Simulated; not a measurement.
# Simulated STM of 1 layer of PbS on Ag(100)

What would an STM show on 1 layer of PbS on Ag(100) at several biases?

Main program and level: unnamed code; plane-wave DFT, PBE-D3(BJ), built-in PAW, in the first sound run; inputs show where later runs differ.

Report form: the programs' logs are mostly left out.

## (1) The starting structure

The cell holds 10 atoms: 8 Ag, 1 S and 1 Pb. Cell: a = 4.200 Å, b = 4.200 Å, c = 25.735 Å, α = 90.0°, β = 90.0°, γ = 90.0°. Vacuum lies along c.

Structure file:

```cif
data_structure
_symmetry_space_group_name_H-M 'P 1'
_symmetry_Int_Tables_number 1
_cell_length_a 4.2002
_cell_length_b 4.2002
_cell_length_c 25.7350
_cell_angle_alpha 90.000
_cell_angle_beta 90.000
_cell_angle_gamma 90.000
_cell_volume 454.01
loop_
_atom_site_label
_atom_site_type_symbol
_atom_site_fract_x
_atom_site_fract_y
_atom_site_fract_z
_atom_site_occupancy
Ag1 Ag 0.00000 0.50000 0.33029 1
Ag2 Ag 0.50000 0.00000 0.33029 1
Ag3 Ag 0.00000 0.00000 0.40975 1
Ag4 Ag 0.50000 0.50000 0.40975 1
Ag5 Ag 0.00000 0.50000 0.48922 1
Ag6 Ag 0.50000 0.00000 0.48922 1
Ag7 Ag 0.00000 0.00000 0.56868 1
Ag8 Ag 0.50000 0.50000 0.56868 1
S9 S 0.50000 0.50000 0.66971 1
Pb10 Pb 0.00000 0.00000 0.66971 1
```

## (2) Relaxing the slab

The structure is relaxed first, because levels and dipoles at a surface follow the positions of the outer atoms.

Input file input.yaml:

```yaml
crystal:
  lattice:
    - [4.20021428, 0.0, 0.0]
    - [0.0, 4.20021428, 0.0]
    - [0.0, 0.0, 25.735]
  atoms:
    - { symbol: Ag, position: [0.0, 0.5, 0.330289489] }
    - { symbol: Ag, position: [0.5, 0.0, 0.330289489] }
    - { symbol: Ag, position: [0.0, 0.0, 0.4097532543] }
    - { symbol: Ag, position: [0.5, 0.5, 0.4097532543] }
    - { symbol: Ag, position: [0.0, 0.5, 0.4892170196] }
    - { symbol: Ag, position: [0.5, 0.0, 0.4892170196] }
    - { symbol: Ag, position: [0.0, 0.0, 0.5686807849] }
    - { symbol: Ag, position: [0.5, 0.5, 0.5686807849] }
    - { symbol: S, position: [0.5, 0.5, 0.669710511] }
    - { symbol: Pb, position: [0.0, 0.0, 0.669710511] }
kpoints:
  mp_grid: { grid: [7, 7, 1] }
hamiltonian:
  xc: pbe
  dispersion: d3bj
scf:
  occupations: { method: fermi_dirac, width: 0.1 }
  convergence: { dr2_threshold: 1.0e-08 }
efield:
  axis: 3
  dipole_correction: true
  ramp_position: 0.97
  ramp_width: 0.06
relax:
  f_tol: 0.015
  max_steps: 90
  constraints: [{ sites: [0, 1, 2, 3] }]
output:
  write_potential: true
  write_density: true
  volumetric_format: npy
```

Run with:

```sh
$ dft run input.yaml --threads 4 --pin off --max-ram 6144MiB --backend cpu --events-out ev --progress --plain --runs-dir out
```

Elapsed: 26 s, on 4 threads of Intel Xeon Platinum 8559C (Emerald Rapids), shared host; peak memory 1.4 GiB; 100 s of CPU time.

Relaxation path:

```csv
step,energy less that of the first step (eV),largest force component (eV/Å)
1,0.0000,1.6802
2,-0.1831,0.1532
3,-0.1937,0.0661
4,-0.1949,0.0044
```

Forces are held to the 8 operations that the run works with; a distortion that breaks them can't arise in this run.

The atoms that moved most (Å):

| atom | dx | dy | dz | length |
| --- | --- | --- | --- | --- |
| Ag7 | 0.000 | 0.000 | -0.268 | 0.268 |
| Ag5 | 0.000 | 0.000 | -0.074 | 0.074 |
| Ag6 | 0.000 | 0.000 | -0.074 | 0.074 |
| S9 | 0.000 | 0.000 | -0.064 | 0.064 |
| Pb10 | 0.000 | 0.000 | -0.052 | 0.052 |
| Ag8 | 0.000 | 0.000 | 0.013 | 0.013 |

This step gave:

| Item | Value |
| --- | --- |
| energy at zero smearing | -73536.3111 eV |
| work function, upper face | 4.088 eV |
| work function, lower face | 4.290 eV |
| dipole along the normal | 0.01970 e·Å |
| step between the vacuum levels | -0.2021 eV |

The relaxation took 4 steps and lowered the energy by 0.19 eV; the largest force on the free atoms ends at 0.0044 eV/Å.

The work function of the upper face is 4.09 eV.

## (3) Band densities for the images

This step: plane-wave DFT, PBE-D3(BJ), built-in PAW; Tersoff-Hamann images.

In the Tersoff-Hamann model the current follows the density of the states between the Fermi level and the bias, at the tip's place. That density is a faint tail, so the mesh is dense, empty bands are added and converged tightly, and narrow windows give the spectrum.

Input file input.yaml:

```yaml
crystal:
  lattice:
    - [4.20021428, 0.0, 0.0]
    - [0.0, 4.20021428, 0.0]
    - [0.0, 0.0, 25.735]
  atoms:
    - { symbol: Ag, position: [0.0, 0.5, 0.330289489] }
    - { symbol: Ag, position: [0.5, 0.0, 0.330289489] }
    - { symbol: Ag, position: [0.0, 0.0, 0.4097532543] }
    - { symbol: Ag, position: [0.5, 0.5, 0.4097532543] }
    - { symbol: Ag, position: [0.0, 0.5, 0.4863224838] }
    - { symbol: Ag, position: [0.5, 0.0, 0.4863224838] }
    - { symbol: Ag, position: [0.0, 0.0, 0.5582679496] }
    - { symbol: Ag, position: [0.5, 0.5, 0.5691763709] }
    - { symbol: S, position: [0.5, 0.5, 0.6672101315] }
    - { symbol: Pb, position: [0.0, 0.0, 0.6676914574] }
kpoints:
  mp_grid: { grid: [14, 14, 1] }
hamiltonian:
  xc: pbe
  dispersion: d3bj
scf:
  occupations: { method: fermi_dirac, width: 0.05 }
  convergence: { dr2_threshold: 1.0e-09 }
  n_extra_bands: 22
efield:
  axis: 3
  dipole_correction: true
  ramp_position: 0.97
  ramp_width: 0.06
output:
  band_densities:
    - { e_range: [-0.2, 0] }
    - { e_range: [-0.7, 0] }
    - { e_range: [-1.5, 0] }
    - { e_range: [0, 0.2] }
    - { e_range: [0, 0.7] }
    - { e_range: [0, 1.5] }
    - { e_range: [-2.0, -1.8] }
    - { e_range: [-1.8, -1.6] }
    - { e_range: [-1.6, -1.4] }
    - { e_range: [-1.4, -1.2] }
    - { e_range: [-1.2, -1.0] }
    - { e_range: [-1.0, -0.8] }
    - { e_range: [-0.8, -0.6] }
    - { e_range: [-0.6, -0.4] }
    - { e_range: [-0.4, -0.2] }
    - { e_range: [0.2, 0.4] }
    - { e_range: [0.4, 0.6] }
    - { e_range: [0.6, 0.8] }
    - { e_range: [0.8, 1.0] }
    - { e_range: [1.0, 1.2] }
    - { e_range: [1.2, 1.4] }
    - { e_range: [1.4, 1.6] }
    - { e_range: [1.6, 1.8] }
    - { e_range: [1.8, 2.0] }
  band_residual_tolerance: 0.0001
  dos: { projected: true, e_range: [-5, 4] }
  write_potential: true
  write_density: true
  volumetric_format: npy
```

Run time: 37 s. Hardware: 4 threads; peak memory 2.4 GiB.

This step gave:

```
energy at zero smearing        : -73536.2827 eV
work function, upper face      : 4.146 eV
work function, lower face      : 4.308 eV
dipole along the normal        : 0.01579 e·Å
decay constant at -0.2 V       : 1.240 Å⁻¹
decay constant at -0.7 V       : 1.271 Å⁻¹
decay constant at -1.5 V       : 1.250 Å⁻¹
decay constant at +0.2 V       : 1.231 Å⁻¹
decay constant at +0.7 V       : 1.108 Å⁻¹
decay constant at +1.5 V       : 1.075 Å⁻¹
step between the vacuum levels : -0.1619 eV
```

Tip height over the top atom over a1 and a2. Constant current at the density 6.450e-06 e/Å^3, sample bias +0.7 V.

Ten even steps from '_' (4.09 Å) to '@' (4.75 Å), each cell a mean:
```
@@@@@@@@@@@@%%%%####****++++++++++++++****####%%%%@@@@@@@@@@
@@@@@@@@@@%%%%%%####****++++++==++++++****####%%%%%%@@@@@@@@
@@@@@@@@%%%%%%####****++++==========++++****####%%%%%%@@@@@@
@@%%%%%%%%%%####****++++==============++++****####%%%%%%%%%%
%%%%%%%%######****++++====----------====++++****######%%%%%%
##########******++++====----::::::----====++++******########
######******++++====----::::::::::::::----====++++******####
********++++++====----::::..........::::----====++++++******
++++++++++======----::......______......::----======++++++++
++++++++======----::::..______________..::::----======++++++
++++++======----::::....______________....::::----======++++
++++++++======----::....______________....::----======++++++
++++++++++====----::::....__________....::::----====++++++++
******++++++======--::::..............::::--======++++++****
####********++++====----::::::..::::::----====++++********##
##########****++++====------::::::------====++++****########
%%%%%%%%######****++++====----------====++++****######%%%%%%
%%%%%%%%%%%%####****++++==============++++****####%%%%%%%%%%
@@@@@@@@%%%%%%####****++++==========++++****####%%%%%%@@@@@@
@@@@@@@@@@%%%%%%####****++++======++++****####%%%%%%@@@@@@@@
@@@@@@@@@@@@%%%%####****++++++++++++++****####%%%%@@@@@@@@@@
@@@@@@@@@@@@%%%%####****++++++++++++++****####%%%%@@@@@@@@@@
```
Columns: a1 from 0 to 0.967; rows upwards: a2 from 0 to 0.967.

Tip height over the top atom over a1 and a2. Constant current at the density 2.461e-05 e/Å^3, sample bias +1.5 V.

Ten even steps from '_' (4.01 Å) to '@' (4.77 Å), each cell a mean:
```
@@@@@@@@@@@@%%%%####******++++++++++******####%%%%@@@@@@@@@@
@@@@@@@@@@%%%%%%####****++++++++++++++****####%%%%%%@@@@@@@@
@@@@@@@@@@%%%%######****++++======++++****######%%%%@@@@@@@@
@@@@%%%%%%%%######****++++==========++++****######%%%%%%%%@@
%%%%%%%%%%######****++======------======++****######%%%%%%%%
%%##########****++++====--------------====++++****##########
########******++++====----::::::::::----====++++******######
**********++++====----::::..........::::----====++++********
****++++++++====----::::....______....::::----====++++++++**
++++++++++====----::::....__________....::::----====++++++++
++++++++======----::....______________....::----======++++++
++++++++======----::::..______________..::::----======++++++
++++++++++++====----::....__________....::----====++++++++++
********++++++====----::::..........::::----====++++++******
######******++++++==----::::::::::::::----==++++++******####
##########******++++====----::::::----====++++******########
%%%%%%%%######****++++====----------====++++****######%%%%%%
@@%%%%%%%%%%####****++++==============++++****####%%%%%%%%%%
@@@@@@@@%%%%%%####****++++++======++++++****####%%%%%%@@@@@@
@@@@@@@@@@%%%%%%####****++++++++++++++****####%%%%%%@@@@@@@@
@@@@@@@@@@@@%%%%####******++++++++++******####%%%%@@@@@@@@@@
@@@@@@@@@@@@%%%%%%####****++++++++++****####%%%%%%@@@@@@@@@@
```
Columns: a1 from 0 to 0.967; rows upwards: a2 from 0 to 0.967.

Tip height over the top atom over a1 and a2. Constant current at the density 1.223e-04 e/Å^3, sample bias -0.7 V.

Values in Å, 12 rows by 16 columns, each cell a mean:
```
3.33 3.31 3.26 3.19 3.08 2.96 2.82 2.70 2.67 2.75 2.88 3.02 3.13 3.22 3.29 3.32
3.27 3.25 3.21 3.13 3.04 2.93 2.81 2.73 2.71 2.77 2.87 2.98 3.09 3.17 3.23 3.27
3.16 3.14 3.10 3.04 2.96 2.89 2.83 2.79 2.78 2.81 2.85 2.92 3.00 3.07 3.12 3.15
3.01 2.99 2.96 2.93 2.89 2.87 2.86 2.86 2.86 2.86 2.86 2.88 2.91 2.94 2.98 3.00
2.81 2.81 2.81 2.82 2.84 2.87 2.89 2.91 2.92 2.90 2.88 2.85 2.83 2.81 2.81 2.81
2.68 2.69 2.72 2.77 2.82 2.87 2.91 2.94 2.94 2.93 2.90 2.85 2.80 2.74 2.70 2.68
2.72 2.72 2.75 2.78 2.83 2.87 2.91 2.93 2.93 2.92 2.89 2.85 2.80 2.76 2.73 2.72
2.89 2.88 2.87 2.85 2.85 2.87 2.88 2.89 2.90 2.89 2.87 2.86 2.85 2.86 2.87 2.88
3.08 3.06 3.02 2.97 2.92 2.87 2.84 2.83 2.83 2.83 2.86 2.89 2.94 3.00 3.04 3.07
3.21 3.19 3.15 3.08 2.99 2.90 2.82 2.77 2.76 2.79 2.86 2.94 3.04 3.11 3.17 3.20
3.30 3.28 3.24 3.16 3.06 2.94 2.82 2.72 2.69 2.76 2.87 3.00 3.11 3.20 3.26 3.29
3.34 3.32 3.27 3.20 3.09 2.96 2.82 2.70 2.67 2.75 2.89 3.03 3.14 3.23 3.30 3.33
```
Columns: a1 from 0 to 0.967; rows upwards: a2 from 0 to 0.967.

Tip height over the top atom over a1 and a2. Constant current at the density 2.184e-04 e/Å^3, sample bias -1.5 V.

Values in Å, 12 rows by 16 columns, each cell a mean:
```
3.25 3.23 3.19 3.12 3.04 2.94 2.85 2.78 2.77 2.81 2.89 2.99 3.08 3.16 3.21 3.24
3.20 3.18 3.14 3.08 3.01 2.94 2.87 2.83 2.82 2.84 2.90 2.97 3.05 3.11 3.16 3.19
3.10 3.09 3.06 3.02 2.97 2.93 2.91 2.89 2.89 2.90 2.92 2.95 2.99 3.04 3.07 3.10
2.98 2.97 2.96 2.95 2.94 2.94 2.95 2.95 2.95 2.95 2.94 2.94 2.94 2.95 2.97 2.98
2.84 2.85 2.87 2.89 2.93 2.96 2.98 3.00 3.00 2.99 2.97 2.94 2.91 2.88 2.86 2.84
2.76 2.78 2.82 2.87 2.92 2.97 3.00 3.02 3.02 3.01 2.99 2.95 2.90 2.85 2.80 2.77
2.78 2.80 2.83 2.88 2.92 2.96 3.00 3.01 3.02 3.01 2.98 2.95 2.90 2.86 2.82 2.79
2.89 2.89 2.90 2.91 2.93 2.95 2.97 2.98 2.99 2.98 2.96 2.94 2.92 2.90 2.90 2.89
3.03 3.02 3.00 2.98 2.95 2.94 2.93 2.93 2.93 2.93 2.93 2.94 2.96 2.99 3.01 3.03
3.14 3.13 3.09 3.04 2.99 2.93 2.89 2.87 2.86 2.88 2.91 2.96 3.01 3.07 3.11 3.14
3.22 3.21 3.17 3.10 3.03 2.94 2.86 2.81 2.79 2.83 2.89 2.98 3.06 3.14 3.19 3.22
3.26 3.24 3.20 3.13 3.05 2.95 2.85 2.78 2.76 2.80 2.89 2.99 3.09 3.16 3.22 3.25
```
Columns: a1 from 0 to 0.967; rows upwards: a2 from 0 to 0.967.

Density over a1 and a2. Constant height 4.5 Å over the top atom, sample bias +0.2 V.

Ten even steps from '_' (0.41 × 1e-6 e/Å³) to '@' (1.90 × 1e-6 e/Å³), each cell a mean:
```
@@@@@@@@%%##****++==--::::..........::::--==++****##%%@@@@@@
@@@@@@%%%%##**++====--::::..........::::--====++**##%%%%@@@@
%%%%%%####****++==----::..............::----==++****####%%%%
######****++++==----::::..............::::----==++++****####
******++++++==----::::......______......::::----==++++++****
++++++======----::::......__________......::::----======++++
====--------::::::......______________......::::::--------==
------::::::::......______________________......::::::::----
::::::::..........__________________________..........::::::
..............__________________________________............
..............__________________________________............
..............__________________________________............
::::::..........______________________________..........::::
::::::::::::........______________________........::::::::::
----------::::::......__________________......::::::--------
==========----::::::......__________......::::::----========
****++++++====----::::......______......::::----====++++++**
######****++++==----::::..............::::----==++++****####
%%%%%%####**++++==--::::..............::::--==++++**####%%%%
@@@@%%%%####**++====--::::..........::::--====++**####%%%%@@
@@@@@@%%%%##**++++==--::::..........::::--==++++**##%%%%@@@@
@@@@@@@@%%##****++==--::::..........::::--==++****##%%@@@@@@
```
Columns: a1 from 0 to 0.967; rows upwards: a2 from 0 to 0.967.

Table of local density of states 4 A over the top atom by energy, zero at the Fermi level; values in e/(Å³ eV):

```csv
energy (eV),mean over the cell,over S (atom 9),over Pb (atom 10)
-1.90,9.3e-6,1.7e-5,4.4e-6
-1.70,9.0e-6,1.5e-5,8.0e-6
-1.50,4.6e-6,9.0e-6,2.9e-6
-1.30,8.5e-6,1.1e-5,8.6e-6
-1.10,1.4e-5,1.5e-5,1.6e-5
-0.90,1.2e-5,1.5e-5,1.3e-5
-0.70,8.4e-6,8.6e-6,1.2e-5
-0.50,1.3e-5,1.4e-5,1.9e-5
-0.30,1.0e-5,2.5e-6,2.9e-5
-0.10,2.4e-5,1.4e-5,5.0e-5
0.10,1.5e-5,6.6e-6,3.6e-5
0.30,3.2e-5,1.2e-5,6.5e-5
0.50,2.5e-5,9.6e-6,5.0e-5
0.70,4.0e-5,1.9e-5,7.3e-5
0.90,1.4e-4,4.5e-5,3.0e-4
1.10,6.1e-5,2.1e-5,1.4e-4
1.30,3.5e-5,7.0e-6,9.2e-5
1.50,7.2e-5,4.7e-5,1.1e-4
1.70,4.2e-4,2.8e-4,6.1e-4
1.90,1.8e-4,1.2e-4,2.4e-4
```

States from -1.5 to 0 eV. Table of planar mean of the window's density by height over the top atom:

```
height over the top atom (Å)  planar mean of the window's density (e/Å³)
                        1.50                                     0.00803
                        1.75                                     0.00451
                        2.00                                     0.00249
                        2.25                                     0.00136
                        2.50                                      7.4e-4
                        2.75                                      4.0e-4
                        3.00                                      2.2e-4
                        3.25                                      1.2e-4
                        3.50                                      6.3e-5
                        3.75                                      3.4e-5
                        4.00                                      1.8e-5
                        4.25                                      9.7e-6
                        4.50                                      5.2e-6
                        4.75                                      2.8e-6
                        5.00                                      1.5e-6
                        5.25                                      7.9e-7
                        5.50                                      4.2e-7
                        5.75                                      2.3e-7
                        6.00                                      1.2e-7
                        6.25                                      6.5e-8
                        6.50                                      3.5e-8
                        6.75                                      1.9e-8
                        7.00                                      1.1e-8
```

Projected DOS per atom over height of the atomic layer and energy from the Fermi level. Layers: Ag2 Ag2 Ag2 Ag2 PbS from below.

Values in states/eV, 22 rows by 5 columns, each cell a mean:
```
0.19 0.14 0.11 0.11 0.50
0.22 0.13 0.10 0.13 0.42
0.36 0.13 0.12 0.15 0.56
0.10 0.10 0.10 0.11 0.64
0.13 0.13 0.13 0.10 0.43
0.15 0.19 0.16 0.16 0.71
0.14 0.14 0.16 0.09 0.28
0.30 0.29 0.26 0.21 0.52
0.14 0.15 0.14 0.13 0.20
0.27 0.19 0.17 0.18 0.32
0.25 0.17 0.16 0.20 0.27
0.33 0.27 0.20 0.34 0.81
0.25 0.21 0.18 0.23 0.72
0.24 0.20 0.20 0.29 0.89
0.22 0.19 0.22 0.38 0.99
0.27 0.22 0.24 0.30 0.85
1.77 1.58 1.45 1.07 0.70
4.94 4.20 3.55 2.51 0.53
4.89 2.45 3.32 3.70 0.57
4.22 2.38 2.41 4.34 0.58
3.60 3.65 3.61 4.27 0.51
2.58 2.90 2.21 2.88 0.15
```
Columns: height of the atomic layer (Å) from 8.5 to 17.2 (not evenly spaced); rows upwards: energy from the Fermi level (eV) from -4.97 to 3.92.

(Continued in part 2 of 2.)

[Logs are printed without paths, hosts, clocks, repeated set-up lines and the standing remarks that a program may print on its own settings, such as how far it seeks lower states.]

[Hosts, paths, dates, database ids (printed as entryN), source tags and the programs' standing remarks are cut or masked in the printed files.]
